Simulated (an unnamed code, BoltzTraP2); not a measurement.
## Strain and the band edges of K3SeF (invented, antiperovskite type)

Wanted: volume and shear deformation potentials of K3SeF (invented, antiperovskite type), with elastic constants from the same runs. The cell was relaxed beforehand at this level; its volume lies 22.4 % under that of the starting entry.

Method: DFT PBE, scalar-relativistic, plane waves, PAW, in the unnamed code.

## (1) Starting point

Symmetry: Pm-3m, No. 221, cubic system. Conventional cell: a = 6.175 Å, b = 6.175 Å, c = 6.175 Å, α = 90.00°, β = 90.00°, γ = 90.00°. Nearest to F lie 12 K at 4.37 Å. Nearest to Se lie 6 K at 3.09 Å. K has 2 Se at 3.09 Å nearest. Farther neighbours and most contacts between anions are not listed.

## (2) Tight relaxation

The runs that follow take small differences, which need a base closer to rest than an ordinary relaxation gives.

The input, input.yaml:

```yaml
crystal:
  lattice:
    - [6.1749078393, 0.0, 0.0]
    - [0.0, 6.1749078393, 0.0]
    - [0.0, 0.0, 6.1749078393]
  atoms:
    - { symbol: F, position: [0.0, 0.0, 0.0] }
    - { symbol: Se, position: [0.5, 0.5, 0.5] }
    - { symbol: K, position: [0.5, 0.5, 0.0] }
    - { symbol: K, position: [0.5, 0.0, 0.5] }
    - { symbol: K, position: [0.0, 0.5, 0.5] }
kpoints:
  mp_grid: { grid: [6, 6, 6] }
hamiltonian:
  xc: pbe
scf:
  occupations: { method: fixed }
output:
  forces: true
  stress: true
  eigenvalues: true
relax:
  adjacent_minimum: "off"
  f_tol: 0.001
  max_steps: 60
  cell: { stress_tol: 0.01 }
```

Launch:

```console
dft run input.yaml --threads 4 --pin off --max-ram 9216MiB --backend cpu --events-out ev --progress --plain --runs-dir out
```

Numbers of over 12 decimals in the logs are rounded to 6 here.

Log:

```text
Engine: dft, x86_64-unknown-linux-gnu
Pseudopotentials: kind: paw
Pseudopotential: F, paw, valence charge 7, recommended cutoff 420 eV (normal), F.paw
Pseudopotential: Se, paw, valence charge 16, recommended cutoff 420 eV (normal), Se.paw
Pseudopotential: K, paw, valence charge 9, recommended cutoff 420 eV (normal), K.paw
Functional definition: PBE
  parameter kappa = 0.804
[...]
cell:  # Å, volume = 235.4461 Å³
    - [6.1749078393, 0.0, 0.0]
    - [0.0, 6.1749078393, 0.0]
    - [0.0, 0.0, 6.1749078393]
  atoms:
    - { symbol: F, position: [0.0, 0.0, 0.0] }
    - { symbol: Se, position: [0.500000, 0.500000, 0.500000] }
    - { symbol: K, position: [0.500000, 0.500000, 0.0] }
    - { symbol: K, position: [0.500000, 0.0, 0.500000] }
    - { symbol: K, position: [0.0, 0.500000, 0.500000] }
[key lines of the parts left out:]
SCF converged after 7 iterations
Free energy (F): -10894.504791 eV
Fermi energy:    0.523798 eV
P = ⅓ Tr σ = -0.0064 GPa (-0.064 kbar)
```

Wall time 1.6 s (4 threads of AMD EPYC 9R45, shared host); peak memory 0.67 GiB; 5.7 s of CPU time.

Little changed from the start: no atom moved by 0.005 Å and no cell edge by 0.1 %.

This step gave:

- free energy: -10894.5048 eV
- pressure: -0.006353 GPa
- energy per atom: -2178.9010 eV
- volume per atom: 47.09 Å³
- VBM k: 0, 0, 0
- CBM k: 0, 0, 0
- gap on the ground-state mesh: 1.904 eV
- direct gap on the ground-state mesh: 1.904 eV

## (3) Curvature at the band edges

Central differences along 13 directions give the curvature at each extremum. Two step lengths are used, which the caption names.

input.yaml, the sections that differ from step 2:

```yaml
scf:
  occupations: { method: gaussian, width: 0.01 }
  n_extra_bands: 11
output:
  eigenvalues: true
  eigenstates:
    kpoints:
      - [0.0, 0.0, 0.0]
      - [0.007862137, 0.0, 0.0]
      - [0.0, 0.007862137, 0.0]
      - [0.0, 0.0, 0.007862137]
      - [0.00555937, 0.00555937, 0.0]
      - [0.00555937, -0.00555937, 0.0]
      - [0.00555937, 0.0, 0.00555937]
      - [0.00555937, 0.0, -0.00555937]
      [... 98 more points cut here ...]
checkpoint:
  read: start.run
  write: ck
  compress: false
  write_wavefunctions: false
  write_every: 100000
# crystal, kpoints, hamiltonian: as in step 2
# relax: removed
```

Log:

```text
Warning: checkpoint.read: basis.xc_grid differs: saved 2, current 1 (points along each axis for each point of the dense box; where the key is left out runs that use forces, runs that use the stress, dielectric runs by a finite field, finite-displacement phonons, runs of phonons.displacement_patterns under a GGA or a meta-GGA, phonons by method: dfpt, dielectric runs by the response, runs on support functions, runs on [...]
[...]
--- Band table (eV; the first three rows and the last of 20) ---
  k-point 0: bands = [... 21 lower, 0.0997, 0.5237, 0.5237, 0.5237, 2.4248, 4.9749, 4.9749, 5.4788, ... 7 higher]
  k-point 1: bands = [... 21 lower, 0.1032, 0.3272, 0.5053, 0.5053, 2.6251, 4.8990, 5.1099, 5.5096, ... 7 higher]
  k-point 2: bands = [... 21 lower, 0.1110, 0.1110, 0.4681, 0.4681, 3.1042, 4.4664, 5.4872, 5.5654, ... 7 higher]
  k-point 19: bands = [... 21 lower, -0.2473, 0.0900, 0.0900, 0.0900, 5.1067, 5.1067, 5.1067, 5.2086, ... 7 higher]
[key lines of the parts left out:]
SCF converged after 2 iterations
Free energy (F): -10894.505137 eV
Fermi energy:    1.474288 eV
```

Wall time 3.1 s (4 threads); peak memory 0.8 GiB; 12 s of CPU time.

This step gave:

```yaml
free_energy: -10894.5051 eV
gap: 1.901 eV
gap_on_the_ground_state_mesh: 1.901 eV
direct_gap_on_the_ground_state_mesh: 1.901 eV
least_direct_gap_at_the_extrema: 1.901 eV
```

Principal masses from central differences at 0.008 and 0.03 1/Å; none where several bands meet, where no mass tensor could be fitted or where the gap at the point is too small for a parabola. Band extrema:

```csv
band,point,k1,k2,k3,valleys in the zone,degeneracy,E - E_VBM (eV),direct gap there (eV),m1 (m_e),m2 (m_e),m3 (m_e),DOS mass of one valley (m_e),conductivity mass (m_e),non-parabolicity (1/eV)
conduction,Γ,0,0,0,1,1,1.901,1.901,0.498,0.498,0.498,0.498,0.498,-
valence,Γ,0,0,0,1,3,0,1.901,-,-,-,-,-,-
```

The refined gap is 1.901 eV, within a few meV of the value on the ground-state mesh. The valence top is threefold here, which spin–orbit coupling would split.

## (4) Strained cell: uniform, +0.5 %

Uniform scaling of the cell gives the volume potentials and the stiffness against it.

The cell differs from the one that the last finished run ended in (a 6.175 → 6.206 Å, b 6.175 → 6.206 Å, c 6.175 → 6.206 Å).

The input, input.yaml:

```yaml
crystal:
  lattice:
    - [6.2057823785, 0.0, 0.0]
    - [0.0, 6.2057823785, 0.0]
    - [0.0, 0.0, 6.2057823785]
  atoms:
    - { symbol: F, position: [0.0, 0.0, 0.0] }
    - { symbol: Se, position: [0.5, 0.5, 0.5] }
    - { symbol: K, position: [0.5, 0.5, 0.0] }
    - { symbol: K, position: [0.5, 0.0, 0.5] }
    - { symbol: K, position: [0.0, 0.5, 0.5] }
kpoints:
  mp_grid: { grid: [4, 4, 4] }
hamiltonian:
  xc: pbe
scf:
  occupations: { method: gaussian, width: 0.01 }
  n_extra_bands: 9
output:
  forces: true
  stress: true
  eigenvalues: true
  eigenstates: { kpoints: [[0.0, 0.0, 0.0], [0.0, 0.0, 0.0]] }
  write_potential: true
  volumetric_format: npy
```

Log:

```text
[...]
Crystal: 5 atoms, lattice volume = 238.995 Å³
Basis set: ecut = 420 eV, 4697 PW (Γ), exchange–correlation on 90×90×90 points (8 copies of the dense FFT grid, shifted against one another)
Bands: 34, of which v1, the nominal top of the filled ones, is band 25 counted from 1 (24 counted from 0)
Symmetry: 48 space group operations
[...]
k-points: 10 of 64
[...]
k-point 0: bands = [... 21 lower, 0.0587, 0.4505, 0.4505, 0.4505, 2.3516, 4.8949, 4.8949, 5.4094, ... 5 higher]
  k-point 1: bands = [... 21 lower, 0.0666, 0.1083, 0.4145, 0.4145, 2.7623, 4.6492, 5.1905, 5.4618, ... 5 higher]
  k-point 2: bands = [... 21 lower, 0.0759, 0.0759, 0.3775, 0.3775, 3.5290, 3.8349, 5.5068, 5.5068, ... 5 higher]
  k-point 9: bands = [... 21 lower, -0.2984, 0.0509, 0.0509, 0.0509, 5.0149, 5.0149, 5.0149, 5.1349, ... 5 higher]
[key lines of the parts left out:]
SCF converged after 7 iterations
Free energy (F): -10894.502385 eV
Fermi energy:    1.401074 eV
P = ⅓ Tr σ = -0.1581 GPa (-1.581 kbar)
```

Run time: 0.71 s. Hardware: 4 threads; peak memory 0.63 GiB.

From the run's Fermi level; bands 1 to 25 are filled. Levels at the listed points:

```csv
k1,k2,k3,band 23 (eV),band 24 (eV),band 25 (eV),band 26 (eV),band 27 (eV),band 28 (eV)
0,0,0,-0.9505,-0.9505,-0.9505,0.9505,3.494,3.494
0,0,0,-0.9505,-0.9505,-0.9505,0.9505,3.494,3.494
```

The pressure is -0.16 GPa.

The run ends at a pressure of -0.16 GPa.

## (5) Strained cell: uniform, -0.5 %

The opposite sign, so that central differences cancel the even orders.

The cell differs from the one that the last finished run ended in (a 6.206 → 6.144 Å, b 6.206 → 6.144 Å, c 6.206 → 6.144 Å).

Changes to input.yaml since step 4:

```diff
@@ -2,5 +2,5 @@
   lattice:
-    - [6.2057823785, 0.0, 0.0]
-    - [0.0, 6.2057823785, 0.0]
-    - [0.0, 0.0, 6.2057823785]
+    - [6.1440333001, 0.0, 0.0]
+    - [0.0, 6.1440333001, 0.0]
+    - [0.0, 0.0, 6.1440333001]
   atoms:
```

Log:

```text
[...]
Crystal: 5 atoms, lattice volume = 231.932 Å³
Basis set: ecut = 420 eV, 4553 PW (Γ), exchange–correlation on 90×90×90 points (8 copies of the dense FFT grid, shifted against one another)
Bands: 34, of which v1, the nominal top of the filled ones, is band 25 counted from 1 (24 counted from 0)
Symmetry: 48 space group operations
[...]
k-points: 10 of 64
[...]
k-point 0: bands = [... 21 lower, 0.1418, 0.6013, 0.6013, 0.6013, 2.5049, 5.0663, 5.0663, 5.5498, ... 5 higher]
  k-point 1: bands = [... 21 lower, 0.1485, 0.2249, 0.5634, 0.5634, 2.9249, 4.8298, 5.3674, 5.6169, ... 5 higher]
  k-point 2: bands = [... 21 lower, 0.1565, 0.1565, 0.5250, 0.5250, 3.7184, 3.9988, 5.6756, 5.6756, ... 5 higher]
  k-point 9: bands = [... 21 lower, -0.1929, 0.1304, 0.1304, 0.1304, 5.2092, 5.2092, 5.2092, 5.2830, ... 5 higher]
[key lines of the parts left out:]
SCF converged after 7 iterations
Free energy (F): -10894.502578 eV
Fermi energy:    1.553119 eV
P = ⅓ Tr σ = 0.1593 GPa (1.593 kbar)
```

Wall time 0.7 s (4 threads); peak memory 0.63 GiB.

From the run's Fermi level; bands 1 to 25 are filled. Levels at the listed points:

```csv
k1,k2,k3,band 23 (eV),band 24 (eV),band 25 (eV),band 26 (eV),band 27 (eV),band 28 (eV)
0,0,0,-0.9518,-0.9518,-0.9518,0.9517,3.513,3.513
0,0,0,-0.9518,-0.9518,-0.9518,0.9517,3.513,3.513
```

The pressure is 0.16 GPa.

The run ends at a pressure of 0.16 GPa.

## (6) Strained cell: along z, +0.5 %

A stretch along z lowers the symmetry: it can split degenerate edges and shift valleys on the z axis against those on x and y.

The cell differs from the one that the last finished run ended in (a 6.144 → 6.175 Å, b 6.144 → 6.175 Å, c 6.144 → 6.206 Å).

Changes to input.yaml since step 5:

```diff
@@ -2,5 +2,5 @@
   lattice:
-    - [6.1440333001, 0.0, 0.0]
-    - [0.0, 6.1440333001, 0.0]
-    - [0.0, 0.0, 6.1440333001]
+    - [6.1749078393, 0.0, 0.0]
+    - [0.0, 6.1749078393, 0.0]
+    - [0.0, 0.0, 6.2057823785]
   atoms:
```

Log:

```text
[...]
Crystal: 5 atoms, lattice volume = 236.623 Å³
Basis set: ecut = 420 eV, 4641 PW (Γ), exchange–correlation on 90×90×90 points (8 copies of the dense FFT grid, shifted against one another)
Bands: 34, of which v1, the nominal top of the filled ones, is band 25 counted from 1 (24 counted from 0)
Symmetry: 16 space group operations
[...]
k-points: 18 of 64
[...]
k-point 0: bands = [... 21 lower, 0.0867, 0.4906, 0.5044, 0.5044, 2.4020, 4.9384, 4.9645, 5.4542, ... 5 higher]
  k-point 1: bands = [... 21 lower, 0.0940, 0.1442, 0.4687, 0.4687, 2.8141, 4.6979, 5.2594, 5.5142, ... 5 higher]
  k-point 2: bands = [... 21 lower, 0.1025, 0.1025, 0.4323, 0.4323, 3.5818, 3.8883, 5.5669, 5.5669, ... 5 higher]
  k-point 17: bands = [... 21 lower, -0.2617, 0.0768, 0.0768, 0.0773, 5.0704, 5.0830, 5.0830, 5.1837, ... 5 higher]
[key lines of the parts left out:]
SCF converged after 7 iterations
Free energy (F): -10894.503685 eV
Fermi energy:    1.453225 eV
P = ⅓ Tr σ = -0.0565 GPa (-0.565 kbar)
```

Run time: 0.98 s. Hardware: 4 threads; peak memory 0.66 GiB.

From the run's Fermi level; bands 1 to 25 are filled. Levels at the listed points:

```csv
k1,k2,k3,band 23 (eV),band 24 (eV),band 25 (eV),band 26 (eV),band 27 (eV),band 28 (eV)
0,0,0,-0.9626,-0.9488,-0.9488,0.9488,3.485,3.511
0,0,0,-0.9626,-0.9488,-0.9488,0.9488,3.485,3.511
```

At this level the gap is 1.90 eV on the k-mesh of the self-consistent run, which can miss the band edges.

## (7) Strained cell: along z, -0.5 %

The same strain reversed: the difference of the two runs gives the linear term.

The cell differs from the one that the last finished run ended in (c 6.206 → 6.144 Å).

Changes to input.yaml since step 6:

```diff
@@ -4,3 +4,3 @@
     - [0.0, 6.1749078393, 0.0]
-    - [0.0, 0.0, 6.2057823785]
+    - [0.0, 0.0, 6.1440333001]
   atoms:
```

Log:

```text
[...]
Crystal: 5 atoms, lattice volume = 234.269 Å³
Basis set: ecut = 420 eV, 4601 PW (Γ), exchange–correlation on 90×90×90 points (8 copies of the dense FFT grid, shifted against one another)
Bands: 34, of which v1, the nominal top of the filled ones, is band 25 counted from 1 (24 counted from 0)
Symmetry: 16 space group operations
[...]
k-points: 18 of 64
[...]
k-point 0: bands = [... 21 lower, 0.1151, 0.5452, 0.5452, 0.5599, 2.4531, 4.9955, 5.0218, 5.4992, ... 5 higher]
  k-point 1: bands = [... 21 lower, 0.1202, 0.1860, 0.5070, 0.5070, 2.8717, 4.7800, 5.2973, 5.5635, ... 5 higher]
  k-point 2: bands = [... 21 lower, 0.1288, 0.1288, 0.4681, 0.4681, 3.6643, 3.9439, 5.6144, 5.6144, ... 5 higher]
  k-point 17: bands = [... 21 lower, -0.2277, 0.1032, 0.1036, 0.1036, 5.1393, 5.1393, 5.1520, 5.2330, ... 5 higher]
[key lines of the parts left out:]
SCF converged after 7 iterations
Free energy (F): -10894.503681 eV
Fermi energy:    1.506485 eV
P = ⅓ Tr σ = 0.0492 GPa (0.492 kbar)
```

The job ended after 0.99 s (4 threads; peak memory 0.66 GiB).

From the run's Fermi level; bands 1 to 25 are filled. Levels at the listed points:

```csv
k1,k2,k3,band 23 (eV),band 24 (eV),band 25 (eV),band 26 (eV),band 27 (eV),band 28 (eV)
0,0,0,-0.9613,-0.9613,-0.9466,0.9466,3.489,3.515
0,0,0,-0.9613,-0.9613,-0.9466,0.9466,3.489,3.515
```

The run ends at a pressure of 0.05 GPa.

[end of part 1 of 2]

[Launcher and loader lines and one remark on files are left out of these logs.]

[Logs are printed without paths, hosts, clocks, repeated set-up lines and the standing remarks that a program may print on its own settings, such as how far it seeks lower states.]

[Hosts, paths, dates, database ids (printed as entryN), source tags and the programs' standing remarks are cut or masked in the printed files.]
